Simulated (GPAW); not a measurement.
An input for GPAW 26.7.0 (CaCl2 (1T monolayer)):

```python
import json
import numpy as np
from gpaw.mpi import world
from gpaw.response.g0w0 import G0W0

gw = G0W0('full.gpw',
    filename='gw',
    kpts=[0, 1, 3, 6],
    bands=(10, 14),
    ecut=24,
    nbands=56,
    truncation='2D',
    integrate_gamma='sphere',
    q0_correction=True,
    frequencies={'type': 'nonlinear', 'domega0': 0.15, 'omega2': 15.0},
    eta=0.1,
    nblocksmax=True)
gw.calculate()
res = {mode: {k: v for k, v in r.items() if k != 'sigma_eskwn'}
       for mode, r in gw.all_results.items()}

if world.rank == 0:
    with open('result.json', 'w') as f:
        json.dump(res, f, default=lambda x: x.tolist())
```

```sh
mpirun -n 8 gpaw python run.py
```

The stored states that it reads are on a 6×6×1 mesh. The cell holds 3 atoms: 1 Ca and 2 Cl. Its edges and angles: a = 4.131 Å, b = 4.131 Å, c = 14.200 Å, α = 90.0°, β = 90.0°, γ = 120.0°. Vacuum lies along c.

Q: Estimate wall time and host memory on 8 MPI ranks of Arm Neoverse V2, shared host.

It took 20 s; on shared hardware allow 10 s to 41 s. Peak host memory was 2.4 GiB.

The screening grows as filled bands × empty bands × pairs of k points, times the square of the screening basis for the matrix.

[Paths, hosts, dates, memory and timing lines, banners, echoed tables and standing remarks are left out of the program output.]

[Logs are printed without paths, hosts, clocks, repeated set-up lines and the standing remarks that a program may print on its own settings, such as how far it seeks lower states.]

[Runs of the session that timed out or met a known fault of the program may be left out.]

[Hosts, paths, dates, database ids (printed as entryN), source tags and the programs' standing remarks are cut or masked in the printed files.]
